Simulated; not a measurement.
## The stack of 2H-MoSSe under Ta2CF2 MXene, shifted by two thirds of the diagonal under a gate

How does the stack of 2H-MoSSe under Ta2CF2 MXene, shifted by two thirds of the diagonal take up charge from its gate?

Main program and level: unnamed code; plane-wave DFT, PBE-D3(BJ), built-in PAW.

## Step 1: Starting point

The cell holds 8 atoms: 1 Se, 1 Mo, 1 S, 2 F, 2 Ta and 1 C. Cell: a = 3.238 Å, b = 3.238 Å, c = 52.429 Å, α = 90.0°, β = 90.0°, γ = 120.0°. Regions: layer 1: 2H-MoSSe, 3 atoms (1 Se, 1 Mo and 1 S); layer 2: Ta2CF2 MXene, 5 atoms (2 F, 2 Ta and 1 C). Vacuum lies along c.

## Step 2: Relaxing the slab

The starting cell is a guess, so the in-plane lattice and the atoms are relaxed first, with the slab cut off from its images along the normal.

The input, input.yaml:

```yaml
crystal:
  lattice:
    - [3.23804, 0.0, 0.0]
    - [-1.61902, 2.8042248985, 0.0]
    - [0.0, 0.0, 52.4288214091]
  atoms:
    - { symbol: Se, position: [0.3333333333, 0.6666666667, 0.3976820275] }
    - { symbol: Mo, position: [0.0, 0.0, 0.4321749918] }
    - { symbol: S, position: [0.3333333333, 0.6666666667, 0.4623997016] }
    - { symbol: F, position: [0.0, 0.0, 0.5167591155] }
    - { symbol: Ta, position: [0.3333333333, 0.6666666667, 0.5352594322] }
    - { symbol: C, position: [0.6666666667, 0.3333333333, 0.559538544] }
    - { symbol: Ta, position: [0.0, 0.0, 0.5838176558] }
    - { symbol: F, position: [0.3333333333, 0.6666666667, 0.6023179725] }
  periodic: [true, true, false]
kpoints:
  mp_grid: { grid: [12, 12, 1] }
hamiltonian:
  xc: pbe
  dispersion: d3bj
scf:
  occupations: { method: fermi_dirac, width: 0.05 }
  convergence: { dr2_threshold: 1.0e-09 }
relax:
  f_tol: 0.004
  max_steps: 90
  cell: {}
output:
  write_potential: true
  write_density: true
  volumetric_format: npy
```

Command:

```
> dft run input.yaml --threads 4 --pin off --max-ram 12288MiB --backend cpu --events-out ev --progress --plain --runs-dir out
```

Numbers of over 12 decimals in the logs are rounded to 6 here.

The log of the run:

```text
Warning: relax.cell: scf.convergence.dr2_threshold = 1e-9 eV is looser than the 1.86183318599e-10 eV advised for a relaxation that steers and ends on the stress (1e-10 eV for each atom of the cell: 8, times the square of relax.cell.stress_2d_tol = 0.05 N/m over 20.7 Å (the atoms' height at the walk's start and 5 Å past either face), 2.412e-2 GPa, over a crystal's default 0.05). What an SCF threshold leaves in a stress goes as its square root, and in the free energy as the threshold itself, and one threshold admits the most on a small cell: [figures from the program's tests cut] Set scf.convergence.dr2_threshold to 1.86183318599e-10 eV or tighter. [rest of the remark cut]
Engine: dft, aarch64-unknown-linux-gnu
Pseudopotentials: kind: paw
Pseudopotential: Se, paw, valence charge 16, recommended cutoff 420 eV (normal), Se.paw
Pseudopotential: Mo, paw, valence charge 14, recommended cutoff 420 eV (normal), Mo.paw
Pseudopotential: S, paw, valence charge 6, recommended cutoff 420 eV (normal), S.paw
Pseudopotential: F, paw, valence charge 7, recommended cutoff 420 eV (normal), F.paw
Pseudopotential: Ta, paw, valence charge 13, recommended cutoff 420 eV (normal), Ta.paw
Pseudopotential: C, paw, valence charge 4, recommended cutoff 420 eV (normal), C.paw
Functional definition: PBE
  parameter kappa = 0.804
  parameter beta = 0.066725
  exchange = pbe_x(kappa = kappa, mu = beta*pi^2/3)
  correlation = pbe_c(beta = beta)
Crystal: 8 atoms, lattice volume = 476.064 Å³
Basis set: ecut = 420 eV, 9487 PW (Γ), exchange–correlation on 48×48×720 points (8 copies of the dense FFT grid, shifted against one another)
Bands: 48, of which v1, the nominal top of the filled ones, is band 40 counted from 1 (39 counted from 0)
Symmetry: 6 space group operations
Space group: P3m1 (ITA 156), of the structure as read, at distance tolerance 7.8e-5 Å
k-points: 19 of 144 (time reversal used)
Non-local potential: Se, projectors of the file, l = 0: 2, l = 1: 2, l = 2: 3, l = 3: 1
Non-local potential: Mo, projectors of the file, l = 0: 3, l = 1: 2, l = 2: 2, l = 3: 1
Non-local potential: S, projectors of the file, l = 0: 2, l = 1: 2, l = 2: 2
Non-local potential: F, projectors of the file, l = 0: 2, l = 1: 2, l = 2: 1
Non-local potential: Ta, projectors of the file, l = 0: 3, l = 1: 2, l = 2: 2, l = 3: 1
Non-local potential: C, projectors of the file, l = 0: 2, l = 1: 2, l = 2: 1
PAW form: soft (Blöchl's): semilocal exchange-correlation on the pseudo side does not see the compensation charge
PAW one-centre angular grid: Se, 590 points (default); XC on 64 Gauss nodes
PAW one-centre angular grid: Mo, 590 points (default); XC on 64 Gauss nodes
PAW one-centre angular grid: S, 110 points (default); XC on 64 Gauss nodes
PAW one-centre angular grid: F, 110 points (default); XC on 64 Gauss nodes
PAW one-centre angular grid: Ta, 590 points (default); XC on 64 Gauss nodes
PAW one-centre angular grid: C, 110 points (default); XC on 64 Gauss nodes
Initial density: superposition of atomic densities (neutral atoms: chi_scale 0, normalization atom), corrected by the library's trained network
Initial wavefunctions: pseudopotential atomic-orbital guess
Functional: x = pbe(κ = 0.804, μ = 0.219515), c = pbe(β = 0.066725)
SCF iter   1: F=—  HF=-33063.681724 eV  |F-HF|=—  |Δ(HF+E_count)|=         —  Δρ=4.10e-3  dr2=9.90e-1  ethr=1.77e-3  ⟨swp⟩=14.9  Hψ=5735  notcnv=0
preconditioner: auto → LDOS  [metal: Δε(μ)=0.055 eV  Ē_g=8.153 eV  σ=0.050 eV  W_gap=0.25  n_scr=32 (ndim 8)  ℏωp=11.0 eV  f_vac=0.732  D(μ)=4.61/eV (n_scr^D=22)  β→1.0]
SCF iter   2: F=—  HF=-33063.631739 eV  |F-HF|=—  |Δ(HF+E_count)|=   5.00e-2  Δρ=2.29e-3  dr2=1.25e-1  ethr=1.24e-3  ⟨swp⟩=3.9  Hψ=1754  notcnv=0
SCF iter   3: F=—  HF=-33063.631198 eV  |F-HF|=—  |Δ(HF+E_count)|=   5.41e-4  Δρ=1.07e-3  dr2=2.06e-2  ethr=1.56e-4  ⟨swp⟩=3.8  Hψ=1940  notcnv=0  defer=1
SCF iter   4: F=—  HF=-33063.629594 eV  |F-HF|=—  |Δ(HF+E_count)|=   1.60e-3  Δρ=3.66e-4  dr2=2.73e-3  ethr=2.57e-5  ⟨swp⟩=3.1  Hψ=1869  notcnv=0
SCF iter   5: F=—  HF=-33063.629685 eV  |F-HF|=—  |Δ(HF+E_count)|=   9.11e-5  Δρ=1.71e-4  dr2=5.95e-4  ethr=3.42e-6  ⟨swp⟩=2.9  Hψ=1611  notcnv=0
SCF iter   6: F=—  HF=-33063.629759 eV  |F-HF|=—  |Δ(HF+E_count)|=   7.45e-5  Δρ=7.06e-5  dr2=2.55e-4  ethr=7.44e-7  ⟨swp⟩=2.8  Hψ=1477  notcnv=0
SCF iter   7: F=—  HF=-33063.629765 eV  |F-HF|=—  |Δ(HF+E_count)|=   5.27e-6  Δρ=4.36e-5  dr2=2.65e-5  ethr=3.19e-7  ⟨swp⟩=2.4  Hψ=1244  notcnv=0
SCF iter   8: F=—  HF=-33063.629750 eV  |F-HF|=—  |Δ(HF+E_count)|=   1.45e-5  Δρ=1.08e-5  dr2=2.32e-6  ethr=3.31e-8  ⟨swp⟩=3.0  Hψ=1712  notcnv=0
SCF iter   9: F=—  HF=-33063.629566 eV  |F-HF|=—  |Δ(HF+E_count)|=   1.84e-4  Δρ=4.97e-6  dr2=3.16e-7  ethr=2.90e-9  ⟨swp⟩=3.1  Hψ=1842  notcnv=0
SCF iter  10: F=—  HF=-33063.629566 eV  |F-HF|=—  |Δ(HF+E_count)|=   3.99e-8  Δρ=1.65e-6  dr2=9.06e-8  ethr=3.95e-10  ⟨swp⟩=3.0  Hψ=1789  notcnv=0
SCF iter  11: F=—  HF=-33063.629566 eV  |F-HF|=—  |Δ(HF+E_count)|=   4.30e-8  Δρ=6.57e-7  dr2=2.03e-8  ethr=1.13e-10  ⟨swp⟩=2.9  Hψ=1639  notcnv=0
SCF iter  12: F=—  HF=-33063.629566 eV  |F-HF|=—  |Δ(HF+E_count)|=   6.79e-9  Δρ=2.56e-7  dr2=5.17e-9  ethr=2.54e-11  ⟨swp⟩=2.8  Hψ=1416  notcnv=0
SCF iter  13: F=-33063.629566 eV  HF=-33063.629566 eV  |F-HF|=3.78e-10  |Δ(HF+E_count)|=   3.55e-9  Δρ=1.01e-7  dr2=9.13e-11  ethr=1.25e-12  ⟨swp⟩=10.9  Hψ=7997  notcnv=0
SCF 1 converged in 13 iterations: F = -33063.629566 eV  dr2 = 9.13e-11
  greatest PAW one-centre occupation: 1.000 electrons in one spin orbital (limit 2), on the Se atom at site 0 (counted from 0), in its partial waves of l = 2
relax step   1: F+E_penalty+E_count = -33063.62956634 eV  Δ(F+E_penalty+E_count) = +0.000e0 eV  max|allowed force component| = 7.828e0 eV/Å  Δτ_max = 0.0000 Å  P = +1.589 N/m  Ω = 476.064 Å³  fix = [c, alpha, beta]  reactions: c +0.000 N/m  (13 SCF iters, accepted)
Crystal: 8 atoms, lattice volume = 474.448 Å³
Basis set: ecut = 420 eV, 9439 PW (Γ), exchange–correlation on 48×48×720 points (8 copies of the dense FFT grid, shifted against one another)
Initial density: handed on by an earlier stage of this run
Initial wavefunctions: those handed on with the density
iter 1 solved again at ethr=9.67e-4 eV; its pass at ethr=3.10e-3 eV (dr2=7.73e-1 eV) is discarded
SCF iter   1: F=—  HF=-33066.044704 eV  |F-HF|=—  |Δ(HF+E_count)|=         —  Δρ=8.61e-3  dr2=7.90e-1  ethr=9.67e-4  ⟨swp⟩=2.1  Hψ=6162  notcnv=0  defer=1
[...]
relax step   5: F+E_penalty+E_count = -33066.24376115 eV  Δ(F+E_penalty+E_count) = -4.019e-3 eV  max|allowed force component| = 6.392e-2 eV/Å  Δτ_max = 0.0725 Å  P = -0.345 N/m  Ω = 465.933 Å³  energy of the carried Pulay correction = +4.140e-3 eV  fix = [c, alpha, beta]  reactions: c -0.000 N/m  (11 SCF iters, accepted)
relax step   6: F+E_penalty+E_count = -33066.24536405 eV  Δ(F+E_penalty+E_count) = -1.603e-3 eV  max|allowed force component| = 3.587e-2 eV/Å  Δτ_max = 0.0308 Å  P = +0.033 N/m  Ω = 464.794 Å³  energy of the carried Pulay correction = +4.611e-3 eV  fix = [c, alpha, beta]  reactions: c +0.000 N/m  (10 SCF iters, accepted)
relax step   7: F+E_penalty+E_count = -33066.24536549 eV  Δ(F+E_penalty+E_count) = -1.444e-6 eV  max|allowed force component| = 1.239e-2 eV/Å  Δτ_max = 0.0015 Å  P = +0.002 N/m  Ω = 464.889 Å³  energy of the carried Pulay correction = +4.571e-3 eV  fix = [c, alpha, beta]  reactions: c +0.000 N/m  (7 SCF iters, accepted)
relax step   8: F+E_penalty+E_count = -33066.24537568 eV  Δ(F+E_penalty+E_count) = -1.019e-5 eV  max|allowed force component| = 1.666e-3 eV/Å  Δτ_max = 0.0006 Å  P = +0.003 N/m  Ω = 464.882 Å³  energy of the carried Pulay correction = +4.574e-3 eV  fix = [c, alpha, beta]  reactions: c +0.000 N/m  (6 SCF iters, accepted)
relax step   9: F+E_penalty+E_count = -33066.24129069 eV  Δ(F+E_penalty+E_count) = +4.085e-3 eV  max|allowed force component| = 1.747e-3 eV/Å  Δτ_max = 0.0000 Å  P = -0.077 N/m  Ω = 464.882 Å³  fix = [c, alpha, beta]  reactions: c -0.000 N/m  stress off target by 7.71e-2 N/m on what of the cell is left free  SCF on the basis re-selected at this cell (its energy is not comparable with the rows above)  (6 SCF iters)
relax step  10: F+E_penalty+E_count = -33066.24138093 eV  Δ(F+E_penalty+E_count) = -9.024e-5 eV  max|allowed force component| = 1.665e-3 eV/Å  Δτ_max = 0.0009 Å  P = -0.001 N/m  Ω = 464.702 Å³  energy of the carried Pulay correction = +8.057e-5 eV  fix = [c, alpha, beta]  reactions: c -0.000 N/m  (7 SCF iters, accepted)
iter 1 solved again at ethr=9.02e-8 eV; its pass at ethr=3.10e-3 eV (dr2=7.22e-5 eV) is discarded
SCF iter   1: F=—  HF=-33066.241494 eV  |F-HF|=—  |Δ(HF+E_count)|=         —  Δρ=2.46e-6  dr2=8.47e-9  ethr=9.02e-8  ⟨swp⟩=7.3  Hψ=10476  notcnv=0
eigensolver tolerance schedule: the retry pair's looser diagonalisation over-reported the residual by 8518.45 of it (diagonalisation noise at 0.33 of the residual, at the tolerance the schedule requests for it); recorded, not acted on — ethr = c·dr2/N_el stays at c = 1.0e-1
SCF iter   2: F=—  HF=-33066.241260 eV  |F-HF|=—  |Δ(HF+E_count)|=   2.34e-4  Δρ=2.69e-6  dr2=3.01e-8  ethr=1.06e-11  ⟨swp⟩=7.2  Hψ=4209  notcnv=0
SCF iter   3: F=—  HF=-33066.241260 eV  |F-HF|=—  |Δ(HF+E_count)|=   6.72e-9  Δρ=6.16e-7  dr2=1.32e-9  ethr=1.06e-11  ⟨swp⟩=3.5  Hψ=2019  notcnv=0
SCF iter   4: F=—  HF=-33066.241260 eV  |F-HF|=—  |Δ(HF+E_count)|=  7.71e-10  Δρ=3.35e-7  dr2=1.68e-9  ethr=1.25e-12  ⟨swp⟩=18.7  Hψ=8586  notcnv=0
SCF iter   5: F=-33066.241260 eV  HF=-33066.241260 eV  |F-HF|=8.80e-10  |Δ(HF+E_count)|=  8.73e-11  Δρ=8.27e-8  dr2=5.48e-11  ethr=1.25e-12  ⟨swp⟩=9.2  Hψ=6719  notcnv=0
SCF 11 converged in 5 iterations: F = -33066.241260 eV  dr2 = 5.48e-11
relax step  11: F+E_penalty+E_count = -33066.24125995 eV  Δ(F+E_penalty+E_count) = +1.210e-4 eV  max|allowed force component| = 1.662e-3 eV/Å  Δτ_max = 0.0000 Å  P = -0.002 N/m  Ω = 464.702 Å³  fix = [c, alpha, beta]  reactions: c -0.000 N/m  stress off target by 2.23e-3 N/m on what of the cell is left free  SCF on the basis re-selected at this cell (its energy is not comparable with the rows above)  (5 SCF iters)
basis re-selected at this cell: Δ(F+E_penalty+E_count) = +1.210e-4 eV, ΔP = -0.002 N/m vs the last step (what re-selecting the basis moved, of the pressure what is left beyond the Pulay correction that the steps carried, after the strain that the cell walked since its last selection, with what the two solves' SCF thresholds leave and, on support functions, any second-order correction that the steps lacked; it is no m [...]
WARN: The output density's exchange-correlation potential varies sharply where the density is thin. Do not read a vacuum level from v_tot or v_xc, or from such a field of the output density. On a cell that repeats whose density bears no net charge and no dipole along the vacuum's axis use v_es (v_loc + v_h of the components); under efield.dipole_correction with no amplitude use v_es + v_field, which holds any externa [...]
SCF converged after 5 iterations
Free energy (F): -33066.241260 eV
Harris-Foulkes:  -33066.241260 eV  (|F-HF|=8.80e-10)
Internal energy: -33066.228830 eV  (E = F + TS)
E sigma→0 (E₀):  -33066.235045 eV
Entropy (-TS):   -0.012430 eV (-1.554 meV/atom)
Fermi energy:    -3.718939 eV
--- Per-component energies (eV) ---
  E_band       = -2224.345015
  E_kinetic    = 1908.531870
  E_local      = -573085.856096  (includes V_loc(G=0)·N_el)
  E_nonlocal   = -220.660366
  E_hartree    = 285279.989535
  E_xc         = -1032.453833
  E_vxc        = -1090.983093  (∫ρ·V_xc dr)
  E_paw        = -23006.812947  (= ΣΔE_a)
  E_vpaw       = -295.358786  (= ΣTr[D̂ρ^β])
  E_aug_tail   = 0.003898  (compensation charges beyond the density's cutoff)
  E_ewald      = 277093.389117
  E_disp       = -2.360007  (pairwise vdW)
  E_smearing   = -0.012430  (= −TS)
  E_closure    = -0.000000  (closes the sum)
  Σ components = -33066.241260   (vs F -33066.241260, Δ=0.00e0)
--- Forces (eV/Å), atoms counted from 1 ---
  atom   1  Se     0.00000000    -0.00000000    -0.00061323
  atom   2  Mo    -0.00000000     0.00000000     0.00069218
  atom   3  S      0.00000000    -0.00000000    -0.00027115
  atom   4  F      0.00000000     0.00000000    -0.00110100
  atom   5  Ta     0.00000000    -0.00000000    -0.00033333
  atom   6  C      0.00000000    -0.00000000     0.00016124
  atom   7  Ta     0.00000000     0.00000000    -0.00019746
  atom   8  F     -0.00000000    -0.00000000     0.00166215
  max |Σ_I F_I| component: 6.04e-7 eV/Å
--- 2D stress c σ (N/m, compression-positive) ---
       -0.002229       0.000000      -0.000000
        0.000000      -0.002229      -0.000000
       -0.000000      -0.000000      -0.000000
  P = ½ c Tr σ = -0.0022 N/m
--- Band table (eV; the first three rows and the last of 19) ---
  k-point 0: bands = [... 36 lower, -6.4234, -5.5106, -5.5106, -5.4903, -4.2553, -3.0732, -2.4225, -2.4225, ... 4 higher]
  k-point 1: bands = [... 36 lower, -6.3953, -5.7399, -5.5070, -5.3491, -4.2267, -2.7865, -2.6148, -2.5874, ... 4 higher]
  k-point 2: bands = [... 36 lower, -6.5029, -6.2341, -5.6849, -4.8927, -4.1597, -3.2175, -2.9366, -2.7046, ... 4 higher]
  k-point 18: bands = [... 36 lower, -7.5636, -5.3292, -4.8981, -4.4284, -4.3762, -3.5940, -2.5740, -1.9661, ... 4 higher]
  the weakly bound empty levels are not read free of the cell's end (no_gap_told)
--- Relaxed structure (9 steps of the walk, 9 accepted, 2 SCFs on fresh bases) ---
  F+E_penalty+E_count = -33066.24125995 eV   max|allowed force component| = 1.662e-3 eV/Å   (the final SCF, on the basis selected at the relaxed cell)
  cell:  # Å, volume = 464.7017 Å³
    - [3.199166, 0, 0]
    - [-1.599583, 2.770559, 0]
    - [0, 0, 52.4288214091]
  atoms:
    - { symbol: Se, position: [0.333333, 0.666667, 0.399834] }
    - { symbol: Mo, position: [-8.219367372571777e-17, 1.763635533802044e-17, 0.432623] }
    - { symbol: S, position: [0.333333, 0.666667, 0.461882] }
    - { symbol: F, position: [-9.416265547583095e-17, 1.7636355338020475e-17, 0.512213] }
    - { symbol: Ta, position: [0.333333, 0.666667, 0.538218] }
    - { symbol: C, position: [0.666667, 0.333333, 0.559026] }
    - { symbol: Ta, position: [-9.310280400455971e-17, 1.7636355338020505e-17, 0.579714] }
    - { symbol: F, position: [0.333333, 0.666667, 0.606440] }
```

The job ended after 3.2 min (4 threads of Arm Neoverse V1, shared host; peak memory 1.1 GiB).

This run has no spin polarisation, although Mo can carry a moment.

Relaxation path:

```csv
step,energy less that of the first step (eV),largest force component (eV/Å),volume (Å³)
1,0.0000,7.8283,476.06
2,-2.3023,2.1273,474.45
3,-2.5789,1.2432,458.45
4,-2.6102,0.3601,465.36
5,-2.6142,0.0639,465.93
6,-2.6158,0.0359,464.79
7,-2.6158,0.0124,464.89
8,-2.6158,0.0017,464.88
9*,-2.6117,0.0017,464.88
10,-2.6118,0.0017,464.70
11*,-2.6117,0.0017,464.70
```

Relaxation steps marked * repeat the geometry before them on a plane-wave basis chosen anew for their cell, so energy and pressure can jump there.

Forces are held to the 6 operations that the run works with; a distortion that breaks them can't arise in this run.

```csv
cell as run,before,after,change
a (Å),3.238,3.199,-1.2 %
b (Å),3.238,3.199,-1.2 %
```

The atoms that moved most (Å, along periodic axes as changes of fractional coordinates times the final cell, across vacuum about the mean position):

```csv
atom,dx,dy,dz,length
F4,0.000,0.000,-0.238,0.238
F8,0.000,0.000,0.216,0.216
Ta7,0.000,0.000,-0.215,0.215
Ta5,0.000,0.000,0.155,0.155
Se1,0.000,0.000,0.113,0.113
S3,0.000,0.000,-0.027,0.027
C6,0.000,0.000,-0.027,0.027
Mo2,0.000,0.000,0.023,0.023
```

Numbers from this step:

```yaml
energy_at_zero_smearing: -33066.2350 eV
```

The lattice constant a goes from 3.238 to 3.199 Å.

[end of part 1 of 4]

[Logs are printed without paths, hosts, clocks, repeated set-up lines and the standing remarks that a program may print on its own settings, such as how far it seeks lower states.]

[Hosts, paths, dates, database ids (printed as entryN), source tags and the programs' standing remarks are cut or masked in the printed files.]

[Maps of the electrostatic potential energy from the program leave out the sawtooth potential of an applied field or a dipole correction, so their vacuum need not be flat; planar profiles and work functions include it.]
